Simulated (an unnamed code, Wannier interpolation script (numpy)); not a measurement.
# 2H NbTe2 monolayer: intrinsic spin Hall effect

Aim: the intrinsic spin Hall conductivity of 2H NbTe2 monolayer and its change with filling.

Main program and level: unnamed code; PBE, plane waves, spinors with spin–orbit coupling; Wannier interpolation.

## Step 1: The structure

The cell holds 3 atoms: 1 Nb and 2 Te. Cell: a = 3.847 Å, b = 3.847 Å, c = 16.910 Å, α = 90.0°, β = 90.0°, γ = 120.0°. own sheet built from covalent radii, 13 A of vacuum; start for a relaxation. Vacuum lies along c.

 

## Step 2: Coarse relaxation

The built sheet is only a guess, so atoms and in-plane cell are relaxed first, cheaply: no spin–orbit coupling and a coarse mesh. The height of the cell is held.

File input.yaml:

```yaml
crystal:
  lattice:
    - [3.84748, 0.0, 0.0]
    - [-1.92374, 3.332015, 0.0]
    - [0.0, 0.0, 16.91]
  atoms:
    - { symbol: Nb, position: [0.0, 0.0, 0.5] }
    - { symbol: Te, position: [0.33333333, 0.66666667, 0.615655] }
    - { symbol: Te, position: [0.33333333, 0.66666667, 0.384345] }
kpoints:
  mp_grid: { grid: [5, 5, 1] }
scf:
  occupations: { method: fermi_dirac, width: 0.05 }
  max_iter: 100
hamiltonian:
  xc: pbe
relax:
  adjacent_minimum: "off"
  f_tol: 0.05
  max_steps: 40
  cell: { fix: [c, alpha, beta] }
```

On the command line:

```bash
dft run input.yaml --threads 4 --pin off --max-ram 10240MiB --backend cpu --events-out ev --progress --plain --runs-dir out
```

Numbers of over 12 decimals in the logs are rounded to 6 here.

The log of the run:

```text
Engine: dft, aarch64-unknown-linux-gnu
Pseudopotentials: kind: paw
Pseudopotential: Nb, paw, valence charge 13, recommended cutoff 420 eV (normal), Nb.paw
Pseudopotential: Te, paw, valence charge 16, recommended cutoff 420 eV (normal), Te.paw
Functional definition: PBE
  parameter kappa = 0.804
  parameter beta = 0.066725
  exchange = pbe_x(kappa = kappa, mu = beta*pi^2/3)
[...]
F+E_penalty+E_count = -18513.48981731 eV   max|allowed force component| = 4.122e-2 eV/Å   (the final SCF, on the basis selected at the relaxed cell)
  cell:  # Å, volume = 199.7261 Å³
    - [3.693009, 0, 0]
    - [-1.846504, 3.198239, 0]
    - [0, 0, 16.91]
  atoms:
    - { symbol: Nb, position: [3.7007434429898756e-17, 3.289549685743081e-17, 0.5] }
    - { symbol: Te, position: [0.333333, 0.666667, 0.609179] }
    - { symbol: Te, position: [0.333333, 0.666667, 0.390821] }
[key lines of the parts left out:]
SCF converged after 7 iterations
Free energy (F): -18513.489817 eV
Fermi energy:    1.512804 eV
P = ⅓ Tr σ = -0.0427 GPa (-0.427 kbar)
```

Run time: 3.1 s. Hardware: 4 threads of Arm Neoverse V2, shared host; peak memory 0.47 GiB.

Relaxation path:

```csv
step,energy less that of the first step (eV),largest force component (eV/Å),pressure (GPa),volume (Å³)
1,0.0000,1.5332,-3.60,216.78
2,-0.3223,0.4825,0.05,210.21
3,-0.3753,0.0414,-0.04,199.73
4*,-0.3743,0.0412,-0.04,199.73
```

Relaxation steps marked * repeat the geometry before them on a plane-wave basis chosen anew for their cell, so energy and pressure can jump there.

Forces are held to the 12 operations that the run works with; a distortion that breaks them can't arise in this run.

```
cell as run  before  after  change
      a (Å)   3.847  3.693  -4.0 %
      b (Å)   3.847  3.693  -4.0 %
```

The atoms that moved most (Å, along periodic axes as changes of fractional coordinates times the final cell, across vacuum about the mean position):

```csv
atom,dx,dy,dz,length
Te3,0.000,0.000,0.110,0.110
Te2,0.000,0.000,-0.110,0.110
```

The relaxed structure:

```
Nb Te
1.0
     3.69301    0.00000    0.00000
    -1.84650    3.19824    0.00000
     0.00000    0.00000   16.91000
Nb Te
1 2
Direct
  0.00000 0.00000 0.50000
  0.33333 0.66667 0.60918
  0.33333 0.66667 0.39082
```

## Step 3: Relaxation

A finer mesh and a tighter force limit carry the relaxation on; a new start also renews the basis for the changed cell.

File input.yaml:

```yaml
crystal:
  lattice:
    - [3.6930085311, 0.0, 0.0]
    - [-1.8465042656, 3.1982392043, 0.0]
    - [0.0, 0.0, 16.91]
  atoms:
    - { symbol: Nb, position: [0.0, 0.0, 0.5] }
    - { symbol: Te, position: [0.3333333333, 0.6666666667, 0.6091788165] }
    - { symbol: Te, position: [0.3333333333, 0.6666666667, 0.3908211835] }
kpoints:
  mp_grid: { grid: [8, 8, 1] }
scf:
  occupations: { method: fermi_dirac, width: 0.05 }
  max_iter: 100
hamiltonian:
  xc: pbe
relax:
  adjacent_minimum: "off"
  f_tol: 0.01
  max_steps: 60
  cell: { fix: [c, alpha, beta] }
```

The log of the run:

```text
[...]
Crystal: 3 atoms, lattice volume = 199.726 Å³
Basis set: ecut = 420 eV, 3885 PW (Γ), exchange–correlation on 50×50×240 points (8 copies of the dense FFT grid, shifted against one another)
Bands: 27, of which v1, the nominal top of the filled ones, is band 23 counted from 1 (22 counted from 0)
Symmetry: 12 space group operations
[...]
k-points: 10 of 64 (time reversal used)
[...]
P = ⅓ Tr σ = -0.0168 GPa (-0.168 kbar)
--- Relaxed structure (3 steps of the walk, 2 accepted, 1 SCFs on fresh bases) ---
[...]
cell:  # Å, volume = 199.4646 Å³
    - [3.690590, 2.8848619527014727e-11, 0.0]
    - [-1.845295, 3.196144, 0.0]
    - [0.0, 0.0, 16.91]
  atoms:
    - { symbol: Nb, position: [0.0, -2.8783559898885975e-17, 0.500000] }
    - { symbol: Te, position: [0.333333, 0.666667, 0.609107] }
    - { symbol: Te, position: [0.333333, 0.666667, 0.390893] }
[key lines of the parts left out:]
SCF converged after 5 iterations
Free energy (F): -18513.491080 eV
Fermi energy:    1.549426 eV
```

The job ended after 3.7 s (4 threads; peak memory 0.46 GiB).

Little changed from the start: no atom moved by 0.005 Å and no cell edge by 0.1 %.

## Step 4: Self-consistent run

Without spin–orbit coupling the spin Hall conductivity of a non-magnetic crystal vanishes, so the run uses two-component states. It also sets the energy scale for the windows of the Wannier step. A path through the zone is solved too, as a test for the model.

File input.yaml:

```yaml
crystal:
  lattice:
    - [3.6905896551, 0.0, 0.0]
    - [-1.8452948276, 3.1961443962, 0.0]
    - [0.0, 0.0, 16.91]
  atoms:
    - { symbol: Nb, position: [0.0, 0.0, 0.5] }
    - { symbol: Te, position: [0.3333333333, 0.6666666667, 0.6091070286] }
    - { symbol: Te, position: [0.3333333333, 0.6666666667, 0.3908929714] }
kpoints:
  mp_grid: { grid: [7, 7, 1] }
  band_path:
    path:
      - [0.0, 0.0, 0.0]
      - [0.5, 0.0, 0.0]
      - [0.3333333333, 0.3333333333, 0.0]
      - [0.0, 0.0, 0.0]
    npoints: 15
scf:
  occupations: { method: fermi_dirac, width: 0.05 }
  n_extra_bands: 13
  max_iter: 120
hamiltonian:
  xc: pbe
magnetization:
  noncollinear: true
  spin_orbit: true
output:
  write_bands: true
  eigenvalues: true
checkpoint:
  write: ck
```

The log of the run:

```text
[...]
non-collinear run that drives no moment, with spin-orbit: no starting moment large enough to seed its density (crystal.atoms[].spin), no starting occupations that ask for one, no magnetisation constraint and no magnetic field, so the semilocal B_xc is pinned to zero
Crystal: 3 atoms, lattice volume = 199.465 Å³
Basis set: ecut = 420 eV, 3885 PW (Γ)
Bands: 58, of which v1, the nominal top of the filled ones, is band 45 counted from 1 (44 counted from 0)
Symmetry: 12 space group operations + 12 with time reversal
[...]
k-points: 8 of 49 (time reversal used)
Projection manifold: j_resolved (fully-relativistic pseudo-atomic orbitals)
[...]
SCF iter   1: F=—  HF=-18520.810066 eV  |F-HF|=—  |Δ(HF+E_count)|=         —  Δρ=3.24e-2  dr2=3.63e0  dr2_m=0.00e0 (ungated)  ethr=3.10e-3  |M|=0.00e0 ∫|m|=0.00e0 μB  |m|>n=0.0e0 m-floor=0.0e0 τ_xc=0.0e0  β_m=1.00  ⟨swp⟩=6.8  Hψ=2207  notcnv=0  defer=31
[...]
spin=Noncollinear: LDOS preconditioning applied to the charge; magnetization (m_x, m_y, m_z) channels mix plain (no charge-response kernel on spin).
SCF iter   2: F=—  HF=-18520.006150 eV  |F-HF|=—  |Δ(HF+E_count)|=   8.04e-1  Δρ=1.63e-2  dr2=6.11e-1  dr2_m=0.00e0 (ungated)  ethr=3.10e-3  |M|=0.00e0 ∫|m|=0.00e0 μB  |m|>n=0.0e0 m-floor=0.0e0 τ_xc=0.0e0  β_m=0.90  ⟨swp⟩=3.2  Hψ=1020  notcnv=0  defer=40
[...]
SCF iter   8: F=-18519.940786 eV  HF=-18519.940786 eV  |F-HF|=1.44e-8  |Δ(HF+E_count)|=   8.93e-7  Δρ=5.18e-6  dr2=4.95e-8  dr2_m=0.00e0 (ungated)  ethr=2.22e-10  |M|=0.00e0 ∫|m|=0.00e0 μB  |m|>n=0.0e0 m-floor=0.0e0 τ_xc=0.0e0  ⟨swp⟩=18.5  Hψ=2329  notcnv=0
SCF 1 converged in 8 iterations: F = -18519.940786 eV  dr2 = 4.95e-8
[...]
NSCF: frozen V_eff on 46 k-points
SCF converged after 8 iterations
Magnetization: |M| = 0.0000 μB,  M = (+0.0000, +0.0000, +0.0000) μB
Absolute magnetization: 0.0000 μB (∫|m|)
  site 0: m = (+0.0000, +0.0000, +0.0000) μB, |m| = 0.0000 μB  (R = 1.16 Å)
  site 1: m = (+0.0000, +0.0000, +0.0000) μB, |m| = 0.0000 μB  (R = 1.16 Å)
  site 2: m = (+0.0000, +0.0000, +0.0000) μB, |m| = 0.0000 μB  (R = 1.16 Å)
Free energy (F): -18519.940786 eV
[...]
Internal energy: -18519.916095 eV  (E = F + TS)
E sigma→0 (E₀):  -18519.928441 eV
Entropy (-TS):   -0.024691 eV (-8.230 meV/atom)
Fermi energy:    1.585117 eV
[...]
--- Band table (eV; the first three rows and the last of 8) ---
  k-point 0: bands = [... 41 lower, 0.9101, 1.2556, 1.2556, 1.8200, 1.8200, 4.2328, 4.2328, 4.5012, ... 9 higher]
  k-point 1: bands = [... 41 lower, 0.6704, 1.0540, 1.0540, 1.7223, 1.7223, 3.8557, 3.8557, 3.9915, ... 9 higher]
  k-point 2: bands = [... 41 lower, 0.4198, 0.9530, 0.9530, 1.2768, 1.2768, 3.5333, 3.5333, 3.7820, ... 9 higher]
  k-point 7: bands = [... 41 lower, -0.7213, 0.2595, 0.2805, 1.8213, 1.9919, 3.3688, 3.3796, 4.0913, ... 9 higher]
```

Wall time 21 s (4 threads); peak memory 1.1 GiB.

The column dr2 measures how far the density is from self-consistency, as an energy; F and HF (Harris–Foulkes) agree once it is small.

This step gave:

```yaml
fermi_energy: 1.585 eV
```

The run, held to time reversal, converged; its Fermi energy lies at 1.59 eV on this program's zero.

## Step 5: Topological invariants

The run restarts from the converged density, follows the filled states over planes of the zone, and reads parities where the symmetry of the state allows it.

input.yaml, the sections that differ from step 4:

```yaml
kpoints:
  mp_grid: { grid: [7, 7, 1] }
checkpoint:
  read: ck
output:
  topological_invariants: true
# crystal, scf, hamiltonian, magnetization: as in step 4
```

The log of the run:

```text
[...]
Crystal: 3 atoms, lattice volume = 199.465 Å³
Basis set: ecut = 420 eV, 3885 PW (Γ)
Bands: 58, of which v1, the nominal top of the filled ones, is band 45 counted from 1 (44 counted from 0)
[... 1 set-up line left out ...]
[...]
k-points: 8 of 49 (time reversal used)
[...]
smallest gap kept 0 eV, known to 3.4e-4 eV, at k = (0.0000, 1.0000, 0.0000) in reciprocal vectors, cells: 12
  smallest direct gap kept (no minimum is searched for): 0 eV, known to 3.4e-4 eV, at k = (0.0000, 0.0000, 0.0000) in reciprocal vectors
  plane       ν
  k3 = 0      –   in a cell that reaches it, or an image of one, bands 45 and 46 touch: smallest gap kept 0 eV, known to 3.4e-4 eV, at k = (0.0000, 0.0000, 0.0000) in reciprocal vectors
[key lines of the parts left out:]
Converged-ψ floor refinement (derivative, response, wavefunction or occupation consumer): ⟨swp⟩=8.5  Hψ=3515  notcnv=0
SCF converged after 3 iterations
Magnetization: |M| = 0.0000 μB,  M = (+0.0000, +0.0000, +0.0000) μB
Free energy (F): -18519.940786 eV
Fermi energy:    1.585093 eV
```

It took 34 s on 4 threads; peak memory 1.3 GiB; 2.1 min of CPU time.

Planes of the zone:

| normal | place | result |
| --- | --- | --- |
| b3 | centre | bands touch or are unresolved |

With an odd number of electrons, Kramers partners tie the last filled band to the next, so the system conducts and no index is defined.

## Step 6: Wannier functions

Hall sums need up to millions of k-points, far too many to solve directly. Wannier functions carry the Hamiltonian from a coarse mesh to any point. States in the frozen window are kept exactly on the mesh, and the wide outer window gives the s and p orbitals states to project on.

Trial orbitals: Nb 5s, Nb 4d, Te 5s and Te 5p (28 spinor functions). The windows are counted from the Fermi energy of the run before: outer to 10.8 eV above it, frozen to 3.0 eV.

Edit input.yaml of step 5 so:

```diff
@@ -23,2 +23,10 @@
 output:
-  topological_invariants: true
+  wannier:
+    kmesh: [4, 4, 1]
+    projections:
+      - { species: Nb, l: s, shell: 5 }
+      - { species: Nb, l: d, shell: 4 }
+      - { species: Te, l: s, shell: 5 }
+      - { species: Te, l: p, shell: 5 }
+    seedname: w
+    disentanglement: { window: [-10.54, 12.42], frozen_window: [-10.54, 4.59] }
```

The log of the run:

```text
[...]
Crystal: 3 atoms, lattice volume = 199.465 Å³
Basis set: ecut = 420 eV, 3885 PW (Γ)
Bands: 58, of which v1, the nominal top of the filled ones, is band 45 counted from 1 (44 counted from 0)
[... 1 set-up line left out ...]
[...]
k-points: 8 of 49 (time reversal used)
Projection manifold: j_resolved (fully-relativistic pseudo-atomic orbitals)
[...]
SCF iter   3: F=-18519.940786 eV  HF=-18519.940786 eV  |F-HF|=6.29e-10  |Δ(HF+E_count)|=   3.64e-8  Δρ=1.60e-6  dr2=5.60e-9  dr2_m=0.00e0 (ungated)  ethr=2.16e-10  |M|=0.00e0 ∫|m|=0.00e0 μB  |m|>n=0.0e0 m-floor=0.0e0 τ_xc=0.0e0  ⟨swp⟩=2.2  Hψ=1476  notcnv=0
SCF 1 converged in 3 iterations: F = -18519.940786 eV  dr2 = 5.60e-9
[...]
WARN: eigensolver did not converge (k=0): 3 band(s) unlocked after 20 sweeps at ethr=1.92e-12 eV (storage-precision floor; scheduled 1.00e-12 eV) (lowest unlocked band 55, counted from 0; max residual 9.60e-5 eV among the unlocked bands, 9.60e-5 eV over every band; other slots of this pass that fall short are told together in one closing line; warning suppressed until the next SCF loop or pass starts)
WARN: eigensolver did not converge in 7 slots of this pass, the one above among them; of largest residual over every band (k=6): 2 band(s) unlocked (lowest unlocked band 56, counted from 0; max residual 2.31e-4 eV among the unlocked bands, 2.31e-4 eV over every band); of lowest unlocked band (k=0): band 55
the Wannier pass solved 7 of the 16 points of its mesh, and has the states at the others by symmetry: states obtained by the crystal's operations at points that were solved too leave a residual of 4.94e-11 eV (read by the count's bands and the next), within 1.11e-5 eV
[...]
SCF converged after 3 iterations
Magnetization: |M| = 0.0000 μB,  M = (+0.0000, +0.0000, +0.0000) μB
Absolute magnetization: 0.0000 μB (∫|m|)
  site 0: m = (+0.0000, +0.0000, +0.0000) μB, |m| = 0.0000 μB  (R = 1.16 Å)
  site 1: m = (+0.0000, +0.0000, +0.0000) μB, |m| = 0.0000 μB  (R = 1.16 Å)
  site 2: m = (+0.0000, +0.0000, +0.0000) μB, |m| = 0.0000 μB  (R = 1.16 Å)
Free energy (F): -18519.940786 eV
[...]
Internal energy: -18519.916095 eV  (E = F + TS)
E sigma→0 (E₀):  -18519.928441 eV
Entropy (-TS):   -0.024691 eV (-8.230 meV/atom)
Fermi energy:    1.585093 eV
[...]
--- Band table (eV; the first three rows and the last of 8) ---
  k-point 0: bands = [... 41 lower, 0.9101, 1.2556, 1.2556, 1.8199, 1.8199, 4.2328, 4.2328, 4.5012, ... 9 higher]
  k-point 1: bands = [... 41 lower, 0.6704, 1.0540, 1.0540, 1.7223, 1.7223, 3.8557, 3.8557, 3.9915, ... 9 higher]
  k-point 2: bands = [... 41 lower, 0.4197, 0.9530, 0.9530, 1.2768, 1.2768, 3.5333, 3.5333, 3.7820, ... 9 higher]
  k-point 7: bands = [... 41 lower, -0.7213, 0.2595, 0.2805, 1.8213, 1.9919, 3.3687, 3.3796, 4.0913, ... 9 higher]
```

Run time: 17 s. Hardware: 4 threads; peak memory 1.1 GiB.

The run warns that some states missed the solver's threshold; the test on the path below shows whether that reached the model.

The run wrote the overlaps, projections and energies for the next step.

## Step 7: Sums over the zone

The spin Berry curvature peaks sharply where spin–orbit coupling splits states near the Fermi energy, so the sum is repeated on finer meshes, and a temperature smooths the occupation step.

A script picks the subspace from the projections, lowers the spread by a short descent, and takes spin and orbital operators from the orthonormalised projections. Pairs of states closer than 0.02 eV are damped in the spin and orbital sums (the key broadening serves the optics alone). Meshes are rounded to multiples of the Wannier mesh, and the results are averaged over the point group, which imposes its zeros and equalities. The tops of the windows are set anew from the energies on the Wannier mesh. The cell holds 16.9 Å along the normal, vacuum included. Logs give S/cm of that cell; tables and results give the sheet's conductance, and components with a current or field along the normal have no meaning.

File berry.in:

```
seed = w
model = projections
fermi_energy = 1.58512
temperature = 100
threads = 4
electrons = 17
meshes = 52 52 1  108 108 1  164 164 1
reduce_mesh = true
outer_window = -10.54 12.03
frozen_window = -10.54 4.59
subspace_iterations = 15
spread_steps = 150
start = atomic
broadening = 0.1
plane = -0.5 -0.5 -0.0  1 0 0  0 1 0
plane_points = 61
node_window = 0.2
node_mesh = 14
bands_file = bands.tsv
path = 0 0 0  0.5 -0 0  0.33333333 0.33333333 0  0 0 0
check_window = 1.5
```

On the command line:

```bash
python berry.py berry.in
```

The log of the run:

```text
Wannier interpolation of Berry-phase quantities

 bands 78, functions 28, k-points 16 (4 4 1), neighbours 8
 states in the outer window: 46 to 48; frozen: 22 to 24
 subspace: Omega_I = 42.9900 A^2 after 15 iterations; least singular value of the projections 1.43e-01; spread descent 142 steps; share on the trial orbitals 0.9576
 total spread 61.7181 A^2
   n      centre (A)                     spread (A^2)
   1    0.0000   -0.2810    8.4550     4.8426
   2    0.0000   -0.2808    8.4550     4.8426
   3    0.0000   -0.2614    8.4550     3.9840
   4    0.0000   -0.2614    8.4550     3.9840
   5    0.0000    0.0035    8.4550     1.7257
   6    0.0000    0.0035    8.4550     1.7257
[...]
sums are averaged over 24 operations of the point group (12 with time reversal)
 Fermi level of the model for 17 electrons at 100 K: 1.5442 eV (-41 meV from the typed one)

 bands on the path within 1.5 eV of the Fermi level: miss against the run's own, r.m.s. 56.4 meV, largest 412 meV (582 levels)
 model ready after 2 s

 anomalous Hall conductivity at the Fermi level (S/cm)
   mesh            T = 0: yz          zx          xy    |  T: yz          zx          xy       seconds   points summed
   52   52    1          0.0         0.0         0.0  |         0.0         0.0         0.0       0.9      2704
  108  108    1          0.0         0.0         0.0  |         0.0         0.0         0.0       0.5      1200
  164  164    1          0.0         0.0         0.0  |         0.0         0.0         0.0       0.9      2576
 mesh 52 52 1: spin Hall z:xy x:yz y:zx     -17.2      -3.6      -7.6; orbital     237.7      66.7     382.4; Nernst   0.000   0.000   0.000
 mesh 108 108 1: spin Hall z:xy x:yz y:zx     -20.6      -0.9      -5.7; orbital     289.8      53.8     352.8; Nernst   0.000   0.000   0.000
 mesh 164 164 1: spin Hall z:xy x:yz y:zx     -20.6      -0.9      -5.7; orbital     289.8      53.8     352.8; Nernst   0.000   0.000   0.000
 largest part removed by the averaging on the shifted mesh 52 52 1 (noise of model and mesh): ahc 0, shc 6, ohc 74

 at the Fermi level, T = 100 K: states below 17.000, density of states 3.541 /eV a cell
[...]
plasma energies xx yy zz (eV):    1.680    1.680    0.000
[...]
spin Hall conductivity ((hbar/e) S/cm); rows current, columns field
   x         0.0        0.0        0.0
             0.0        0.0       -0.9
             0.0        5.7        0.0
   y         0.0        0.0        0.9
             0.0        0.0        0.0
            -5.7        0.0        0.0
   z         0.0      -20.6        0.0
            20.6        0.0        0.0
             0.0        0.0        0.0
 orbital (atom-centred) Hall conductivity ((hbar/e) S/cm); rows current, columns field
   x         0.0        0.0        0.0
             0.0        0.0       53.8
             0.0     -352.8        0.0
   y         0.0        0.0      -53.8
             0.0        0.0        0.0
           352.8        0.0        0.0
   z         0.0      289.8        0.0
          -289.8        0.0        0.0
             0.0        0.0        0.0
[...]
curvature map on 61 x 61 points: largest |Omega| x y z (A^2)        0.0        0.0       16.2

 touching points of neighbouring bands within 0.2 eV: 5 found (0 s; the search isn't exhaustive)
    k (fractional)              lower band  E-EF (eV)  Chern number
   0.1869   0.0110   0.0000       17       0.067 line or unresolved
   0.2277  -0.1236   0.0000       17       0.114 line or unresolved
   0.0007  -0.1858   0.0000       17       0.047 line or unresolved
  -0.1916   0.0070   0.0000       17       0.087 line or unresolved
   0.1784  -0.2004   0.0000       17       0.072 line or unresolved

 done after 6 s
```

Wall time 6.4 s (4 threads); peak memory 0.14 GiB.

The model misses the run's bands near the Fermi energy by more than 50 meV r.m.s. or 400 meV, so its sums are not taken as properties.

Numbers from this step:

| Property | Result |
| --- | --- |
| least singular value of the projections | 0.1429 |
| miss along the path near the Fermi energy, r.m.s. | 0.05639 eV |
| miss along the path near the Fermi energy, largest | 0.4119 eV |

## Step 8: Summary of results

| Quantity | Value |
| --- | --- |
| Hall conductivities | none obtained |

What this shows: No Hall value is taken from this chain: the model missed its limits, as told above.

[Logs and program files are shortened in this print: banners, set-up blocks, solver, clock and traceback lines can be left out without a mark of their own.]

[Logs are printed without paths, hosts, clocks, repeated set-up lines and the standing remarks that a program may print on its own settings, such as how far it seeks lower states.]

[Hosts, paths, dates, database ids (printed as entryN), source tags and the programs' standing remarks are cut or masked in the printed files.]

[Where a cell is said to come from a database of computed structures, the database is the Materials Project.]

[Lattice constants of own cells that a recipe calls measured were typed without a cited source.]
